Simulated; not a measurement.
# Metal on semiconductor: SiC/MoS2/TaC, part 4 of 5

Wanted: barrier heights, local density of states and T(E) for SiC/MoS2/TaC. The semiconductor is SiC zinc blende(111), undoped, with its far face capped by hydrogen, and the metal is TaC rock salt(111), with MoS2 3R layers between them (two layers in the relaxed core). After relaxation the nearest pair at the metal is C–S at 2.93 Å, at a slant, too long for a bond. The common net has a side of 3.097 Å, which strains the semiconductor by +0.0 %, the layer between by -2.3 % and the metal by -2.2 %, against typed lattice constants near PBE's. The first steps treat the bulk crystals alone.

PBE+D3(BJ) DFT, plane waves, PAW files (the session's first sound run).

So far, transmission at the Fermi level (a spin, zone mean): step 5 (the contact's transmission, atomic planes in the barrier 3 …) 0.00134. Also channels of the lower lead: step 5 0.0278.

## 6. T(E) from the semiconductor into the metal, atomic planes in the barrier 6, gap between the electrodes 13.84 Å

Level of this step: PBE DFT, plane waves, PAW files; ballistic transmission by layer matching between semi-infinite leads.

System of this step: SiC/MoS2/TaC. The cell holds 35 atoms: 14 C, 7 Si, 4 S, 2 Mo, 7 Ta and 1 H. Cell: a = 3.097 Å, b = 3.097 Å, c = 61.297 Å, α = 90.0°, β = 90.0°, γ = 120.0°. Regions: left electrode, 14 atoms (7 C and 7 Si); barrier, 6 atoms (4 S and 2 Mo); right electrode, 14 atoms (7 C and 7 Ta). Vacuum lies along c.

A thicker layer between them.

The input, input.yaml:

```yaml
crystal:
  lattice:
    - [3.097, 0.0, 0.0]
    - [-1.5485, 2.6820806755, 0.0]
    - [0.0, 0.0, 61.2969837308]
  atoms:
    - { symbol: C, position: [0.66666667, 0.33333333, 0.1321435331] }
    - { symbol: Si, position: [0.0, 0.0, 0.1423011036] }
    - { symbol: C, position: [0.0, 0.0, 0.1730485846] }
    - { symbol: Si, position: [0.33333333, 0.66666667, 0.1832061551] }
    - { symbol: C, position: [0.33333333, 0.66666667, 0.2139536361] }
    - { symbol: Si, position: [0.66666667, 0.33333333, 0.2241112066] }
    - { symbol: C, position: [0.66666667, 0.33333333, 0.2548586876] }
    - { symbol: Si, position: [0.0, 0.0, 0.2650162581] }
    - { symbol: C, position: [0.0, 0.0, 0.295763739] }
    - { symbol: Si, position: [0.33333333, 0.66666667, 0.3059213096] }
    - { symbol: C, position: [0.33333333, 0.66666667, 0.3366687905] }
    - { symbol: Si, position: [0.66666667, 0.33333333, 0.346826361] }
    - { symbol: C, position: [0.66666667, 0.33333333, 0.3779954572] }
    - { symbol: Si, position: [0.0, 0.0, 0.3873052793] }
    - { symbol: S, position: [0.0, 0.0, 0.4235848427] }
    - { symbol: Mo, position: [0.66666667, 0.33333333, 0.4504801219] }
    - { symbol: S, position: [0.0, 0.0, 0.4764637047] }
    - { symbol: S, position: [0.66666667, 0.33333333, 0.5233303739] }
    - { symbol: Mo, position: [0.33333333, 0.66666667, 0.5491250845] }
    - { symbol: S, position: [0.66666667, 0.33333333, 0.5751273431] }
    - { symbol: C, position: [0.0, 0.0, 0.6130929923] }
    - { symbol: Ta, position: [0.33333333, 0.66666667, 0.6310876865] }
    - { symbol: C, position: [0.66666667, 0.33333333, 0.6530855958] }
    - { symbol: Ta, position: [0.0, 0.0, 0.6742416221] }
    - { symbol: C, position: [0.33333333, 0.66666667, 0.6953976483] }
    - { symbol: Ta, position: [0.66666667, 0.33333333, 0.7165536746] }
    - { symbol: C, position: [0.0, 0.0, 0.7377097009] }
    - { symbol: Ta, position: [0.33333333, 0.66666667, 0.7588657272] }
    - { symbol: C, position: [0.66666667, 0.33333333, 0.7800217535] }
    - { symbol: Ta, position: [0.0, 0.0, 0.8011777798] }
    - { symbol: C, position: [0.33333333, 0.66666667, 0.8223338061] }
    - { symbol: Ta, position: [0.66666667, 0.33333333, 0.8434898324] }
    - { symbol: C, position: [0.0, 0.0, 0.8646458587] }
    - { symbol: Ta, position: [0.33333333, 0.66666667, 0.885801885] }
    - { symbol: H, position: [0.66666667, 0.33333333, 0.114198115] }
kpoints:
  mp_grid: { grid: [12, 12, 1] }
scf:
  occupations: { method: fermi_dirac, width: 0.1 }
  max_iter: 150
hamiltonian:
  xc: pbe
efield:
  axis: 3
  dipole_correction: true
output:
  transmission:
    kmesh: [18, 18]
    e_range: [-2.5, 2.5]
    de: 0.05
    leads: [[5, 7], [27, 29]]
  dos: { projected: true, e_range: [-6, 5], de: 0.05 }
  write_potential: true
  write_density: true
  volumetric_format: npy
```

Run with:

```bash
dft run input.yaml --threads 4 --pin off --max-ram 16384MiB --backend cpu --events-out ev --progress --plain --runs-dir out
```

Numbers of over 12 decimals in the logs are rounded to 6 here.

What it wrote:

```text
[...]
Crystal: 35 atoms, lattice volume = 509.158 Å³
Basis set: ecut = 420 eV, 9877 PW (Γ)
Bands: 149, of which v1, the nominal top of the filled ones, is band 114 counted from 1 (113 counted from 0)
Symmetry: 6 space group operations
[...]
k-points: 19 of 144 (time reversal used)
[...]
SCF iter   1: F=—  HF=-91036.929006 eV  |F-HF|=—  |Δ(HF+E_count)|=         —  Δρ=1.32e-2  dr2=1.75e2  ethr=1.77e-3  p=-0.161 e·Å  D=-5.73e-2 V/Å  ΔV_dip=3.51 eV  dr2_dipole=1.67e2  V_vac-E_F(+/−)=5.45/1.97 eV  ⟨swp⟩=8.1  Hψ=14778  notcnv=0  defer=32
[...]
SCF iter  15: F=-91036.246661 eV  HF=-91036.246662 eV  |F-HF|=3.59e-8  |Δ(HF+E_count)|=   8.92e-9  Δρ=1.11e-6  dr2=2.68e-8  ethr=4.39e-11  p=-0.094 e·Å  D=-3.35e-2 V/Å  ΔV_dip=2.06 eV  dr2_dipole=1.32e-8  V_vac-E_F(+/−)=4.80/2.78 eV  ⟨swp⟩=16.1  Hψ=8722  notcnv=0
[...]
SCF 1 converged in 15 iterations: F = -91036.246661 eV  dr2 = 2.68e-8
[...]
transmission: 218 of 2146 steps passed
transmission: 430 of 2146 steps passed
[...]
transmission: 2146 of 2146 steps passed
[...]
SCF converged after 15 iterations
Free energy (F): -91036.246661 eV
[...]
Internal energy: -91035.960763 eV  (E = F + TS)
E sigma→0 (E₀):  -91036.103712 eV
Entropy (-TS):   -0.285899 eV (-8.169 meV/atom)
Fermi energy:    10.811789 eV
Dipole field:    D = -0.033443 V/Å  (p = -0.094100 e·Å, saw-weighted, corrected)
Work function:   Φ+ = 4.7986 eV (in doubt: plateau slope 2.8e-1 eV/Å)   Φ− = 2.7874 eV
[...]
--- Band table (eV; the first three rows and the last of 19) ---
  k-point 0: bands = [... 110 lower, 10.4552, 10.4552, 10.4724, 10.7041, 10.7041, 10.8174, 11.1928, 11.1928, ... 31 higher]
  k-point 1: bands = [... 110 lower, 10.1241, 10.2354, 10.4902, 10.6184, 10.9435, 10.9947, 11.3403, 11.4086, ... 31 higher]
  k-point 2: bands = [... 110 lower, 9.7863, 10.1488, 10.3090, 10.5917, 10.7509, 10.9909, 11.1815, 11.3396, ... 31 higher]
  k-point 18: bands = [... 110 lower, 10.4407, 10.7251, 11.0726, 11.2768, 11.4555, 11.7821, 11.7824, 11.8316, ... 31 higher]
--- Transmission ---
  basis      : 73 plane waves across, 58 finite elements along
  points     : 37, standing for a mesh of 18 x 18
[...]
channels       : 2.777778e-2 a spin
[...]
slowest decay  : 0.0835 /Å at (0.4444, 0.0556)
[...]
channels       : 1.240741e0 a spin
[...]
slowest decay  : 0.2976 /Å at (0.3333, 0.3333)
  junction   : crystal 0 to crystal 1, 16.88 to 46.40 Å
    transmission   : 2.754507e-6 a spin
[...]
```

It took 2.5 min on 4 threads of Arm Neoverse V2, shared host; peak memory 2.8 GiB; 9.7 min of CPU time.

Numbers from this step:

| Item | Value |
| --- | --- |
| free energy | -91036.2467 eV |
| Fermi energy | 10.81 eV |
| transmission at the Fermi level (a spin, zone mean) | 2.75e-6 |
| potential step in the lower lead | 139.8 meV |
| potential step in the upper lead | 30.4 meV |

One spin. Table of transmission, zone mean by energy, zero at the Fermi level:

```csv
energy (eV),"transmission, zone mean"
-2.400,0.0151
-2.200,0.00781
-2.000,0.00262
-1.800,0.00195
-1.600,1.6e-5
-1.400,0
-1.200,0
-1.000,0
-0.800,0
-0.600,0
-0.400,0
-0.200,0
0.000,2.8e-6
0.200,6.8e-6
0.400,3.5e-5
0.600,2.9e-4
0.800,1.8e-4
1.000,2.1e-4
1.200,0.00109
1.400,0.00185
1.600,0.0405
1.800,0.0102
2.000,0.120
2.200,0.123
2.300,0.238
2.400,0.162
```

One spin. Open channels, zone mean against energy, zero at the Fermi level:

```csv
energy (eV),lower lead,upper lead
-2.400,0.917,0.407
-2.200,0.620,0.333
-2.000,0.435,0.389
-1.800,0.287,0.417
-1.600,0.157,0.645
-1.400,0,0.627
-1.200,0,0.824
-1.000,0,0.880
-0.800,0,0.972
-0.600,0,1.06
-0.400,0,1.07
-0.200,0,1.13
0.000,0.0278,1.24
0.200,0.0648,1.33
0.400,0.120,1.37
0.600,0.139,1.46
0.800,0.213,1.54
1.000,0.269,1.67
1.200,0.306,1.77
1.400,0.343,1.80
1.600,0.472,1.67
1.800,0.528,1.88
2.000,0.602,2.08
2.200,0.639,2.15
2.400,0.806,2.28
```

Transmission over k1 and k2. At 0.0000 eV from the Fermi level.

Ten even steps from '0' (0.00 × 1e-4) to '9' (1.82 × 1e-4):
```
030000000300000000
000000000000000000
000000000000000000
000000000000000000
000000000000000000
000000000000000000
000000000000000000
000000000000000000
930000000000000003
000000000000000000
000000000000000000
000000000000000000
000000000000000000
000000000000000000
000000000000000000
000000000000000000
000000000300000003
900000000900000000
```
Columns: k1 (b1) from -0.5 to 0.444; rows upwards: k2 (b2) from -0.5 to 0.444.

Projected DOS an atom over height of the atomic layer and energy from the Fermi level. Layers: H C Si C Si C Si C Si C Si C Si C Si S Mo S S Mo S C Ta C Ta C Ta C Ta C Ta C Ta C Ta; projections on atoms miss part of the total, and the computed bands can run out at the top of the range; a column is the mean of 3 neighbouring layers, the last of those left over.

Ten even steps from '_' (0.00 states/eV) to '@' (1.49 states/eV), each cell a mean:
```
______________..________
..........__--::++--==..
....::..--::==--##==%%**
....::..::..----**==**==
........::..##--**--**==
________..++@@::==--++##
________..==--..--::--==
__________**__..--::----
________..**__..::..::::
________..--__..::::::--
__________::..==......++
____________==++::....++
____________++++......--
__..______::++......::--
..::....__++++..__..____
::==::--__--++::........
::==::==..++++::........
::==--==::++**==::::::==
::==--==::++++++++====**
::==--==--**----@@@@@@**
::::::----==--::**%%##--
::::::::::--**..::::::::
```
Columns: height of the atomic layer (Å) from 7.94 to 53.6 (not evenly spaced); rows upwards: energy from the Fermi level (eV) from -6 to 5.

The semiconductor's channels close between -1.45 and -0.10 eV. In the worse lead the potential repeats within 140 meV, which the program flags as too much for a lead, so a field runs through the lead, as a polar stacking gives, or the lead is short. At one or more of this run's solves the program warned of density in the dipole ramp over its bound, where dipole, forces and levels can be off.

## 7. T(E) from the semiconductor into the metal, atomic planes in the barrier 9, gap between the electrodes 19.89 Å

System of this step: SiC/MoS2/TaC. The cell holds 38 atoms: 14 C, 7 Si, 6 S, 3 Mo, 7 Ta and 1 H. Its edges and angles: a = 3.097 Å, b = 3.097 Å, c = 67.344 Å, α = 90.0°, β = 90.0°, γ = 120.0°. Regions: left electrode, 14 atoms (7 C and 7 Si); barrier, 9 atoms (6 S and 3 Mo); right electrode, 14 atoms (7 C and 7 Ta). Vacuum lies along c.

A thicker layer between them.

The input, input.yaml:

```yaml
crystal:
  lattice:
    - [3.097, 0.0, 0.0]
    - [-1.5485, 2.6820806755, 0.0]
    - [0.0, 0.0, 67.3436224002]
  atoms:
    - { symbol: C, position: [0.66666667, 0.33333333, 0.1202786502] }
    - { symbol: Si, position: [0.0, 0.0, 0.1295241943] }
    - { symbol: C, position: [0.0, 0.0, 0.1575109253] }
    - { symbol: Si, position: [0.33333333, 0.66666667, 0.1667564694] }
    - { symbol: C, position: [0.33333333, 0.66666667, 0.1947432004] }
    - { symbol: Si, position: [0.66666667, 0.33333333, 0.2039887445] }
    - { symbol: C, position: [0.66666667, 0.33333333, 0.2319754755] }
    - { symbol: Si, position: [0.0, 0.0, 0.2412210196] }
    - { symbol: C, position: [0.0, 0.0, 0.2692077505] }
    - { symbol: Si, position: [0.33333333, 0.66666667, 0.2784532947] }
    - { symbol: C, position: [0.33333333, 0.66666667, 0.3064400256] }
    - { symbol: Si, position: [0.66666667, 0.33333333, 0.3156855698] }
    - { symbol: C, position: [0.66666667, 0.33333333, 0.3440560601] }
    - { symbol: Si, position: [0.0, 0.0, 0.3525299732] }
    - { symbol: S, position: [0.0, 0.0, 0.3855520728] }
    - { symbol: Mo, position: [0.66666667, 0.33333333, 0.4100324829] }
    - { symbol: S, position: [0.0, 0.0, 0.4336830559] }
    - { symbol: S, position: [0.66666667, 0.33333333, 0.4763416678] }
    - { symbol: Mo, position: [0.33333333, 0.66666667, 0.499820327] }
    - { symbol: S, position: [0.66666667, 0.33333333, 0.5234709] }
    - { symbol: S, position: [0.33333333, 0.66666667, 0.5661295119] }
    - { symbol: Mo, position: [0.0, 0.0, 0.5896081712] }
    - { symbol: S, position: [0.33333333, 0.66666667, 0.613275743] }
    - { symbol: C, position: [0.66666667, 0.33333333, 0.6478325384] }
    - { symbol: Ta, position: [0.0, 0.0, 0.6642115278] }
    - { symbol: C, position: [0.33333333, 0.66666667, 0.6842342922] }
    - { symbol: Ta, position: [0.66666667, 0.33333333, 0.7034907645] }
    - { symbol: C, position: [0.0, 0.0, 0.7227472368] }
    - { symbol: Ta, position: [0.33333333, 0.66666667, 0.7420037091] }
    - { symbol: C, position: [0.66666667, 0.33333333, 0.7612601814] }
    - { symbol: Ta, position: [0.0, 0.0, 0.7805166537] }
    - { symbol: C, position: [0.33333333, 0.66666667, 0.799773126] }
    - { symbol: Ta, position: [0.66666667, 0.33333333, 0.8190295983] }
    - { symbol: C, position: [0.0, 0.0, 0.8382860706] }
    - { symbol: Ta, position: [0.33333333, 0.66666667, 0.8575425429] }
    - { symbol: C, position: [0.66666667, 0.33333333, 0.8767990152] }
    - { symbol: Ta, position: [0.0, 0.0, 0.8960554875] }
    - { symbol: H, position: [0.66666667, 0.33333333, 0.1039445125] }
kpoints:
  mp_grid: { grid: [12, 12, 1] }
scf:
  occupations: { method: fermi_dirac, width: 0.1 }
  max_iter: 150
hamiltonian:
  xc: pbe
efield:
  axis: 3
  dipole_correction: true
output:
  transmission:
    kmesh: [18, 18]
    e_range: [-2.5, 2.5]
    de: 0.05
    leads: [[5, 7], [30, 32]]
  dos: { projected: true, e_range: [-6, 5], de: 0.05 }
  write_potential: true
  write_density: true
  volumetric_format: npy
```

What it wrote:

```text
[...]
Crystal: 38 atoms, lattice volume = 559.383 Å³
Basis set: ecut = 420 eV, 10857 PW (Γ)
Bands: 165, of which v1, the nominal top of the filled ones, is band 127 counted from 1 (126 counted from 0)
Symmetry: 6 space group operations
[...]
k-points: 19 of 144 (time reversal used)
[...]
points     : 37, standing for a mesh of 18 x 18
[...]
channels       : 2.777778e-2 a spin
[...]
slowest decay  : 0.0843 /Å at (0.4444, 0.0556)
[...]
channels       : 1.240741e0 a spin
[...]
slowest decay  : 0.2976 /Å at (0.3333, 0.3333)
  junction   : crystal 0 to crystal 1, 16.88 to 52.44 Å
    transmission   : 1.439266e-8 a spin
[...]
[key lines of the parts left out:]
SCF converged after 17 iterations
Free energy (F): -97798.897061 eV
Fermi energy:    10.915804 eV
Dipole field:    D = -0.030322 V/Å  (p = -0.093737 e·Å, saw-weighted, corrected)
Work function:   Φ+ = 4.7658 eV (in doubt: plateau slope 4.8e-1 eV/Å)   Φ− = 2.7896 eV
```

Wall time 3.4 min (4 threads); peak memory 3.3 GiB; 13 min of CPU time.

The semiconductor's channels close between -1.45 and -0.10 eV. In the worse lead the potential repeats within 139 meV, which the program flags as too much for a lead, so a field runs through the lead, as a polar stacking gives, or the lead is short. At one or more of this run's solves the program warned of density in the dipole ramp over its bound, where dipole, forces and levels can be off.

## 8. Side by side

Times are for 4 threads of Arm Neoverse V2, shared host. Results by setting:

```csv
no.,gap between the electrodes (Å),potential step in the lower lead (meV),time,memory (GiB)
1,7.79,148.2,2.2 min,2.4
2,13.84,139.8,2.5 min,2.8
3,19.89,139,3.4 min,3.3
```

The runs together. The transmission, zone mean by energy, zero at the Fermi level:

```csv
energy (eV),7.79,13.84,19.89
-2.50,0.0185,0.0177,0.00392
-2.35,0.0119,0.0145,0.00456
-2.15,0.00436,0.00608,0.00599
-2.00,0.00179,0.00262,0.00253
-1.80,8.5e-4,0.00195,6.5e-4
-1.65,5.0e-4,1.1e-5,0.00143
-1.45,0,1.8e-33,4.3e-33
-1.30,0,0,0
-1.10,0,0,0
-0.95,0,0,0
-0.80,0,0,0
-0.60,0,0,0
-0.45,0,0,0
-0.25,0,0,0
-0.10,4.2e-4,1.1e-6,4.8e-9
0.00,0.00134,2.8e-6,1.4e-8
0.10,0.00301,4.7e-6,2.9e-8
0.25,0.00487,7.8e-6,4.7e-8
0.45,0.0161,5.7e-5,2.8e-7
0.60,0.0367,2.9e-4,1.4e-6
0.65,0.0654,9.1e-4,2.9e-6
0.80,0.0224,1.8e-4,1.3e-6
0.95,0.0196,2.6e-4,2.7e-6
1.10,0.0192,4.3e-4,1.1e-5
1.30,0.0320,0.00246,0.00206
1.45,0.0913,0.00328,0.00192
1.65,0.0959,0.0258,0.00358
1.80,0.186,0.0102,0.0276
1.90,0.208,0.0241,0.0309
2.00,0.191,0.120,0.0229
2.15,0.145,0.115,0.135
2.35,0.274,0.168,0.106
2.40,0.320,0.162,0.115
2.50,0.244,0.132,0.111
```

(Part 4 of 5 ends here.)

[Logs are printed without paths, hosts, clocks, repeated set-up lines and the standing remarks that a program may print on its own settings, such as how far it seeks lower states.]

[Hosts, paths, dates, database ids (printed as entryN), source tags and the programs' standing remarks are cut or masked in the printed files.]
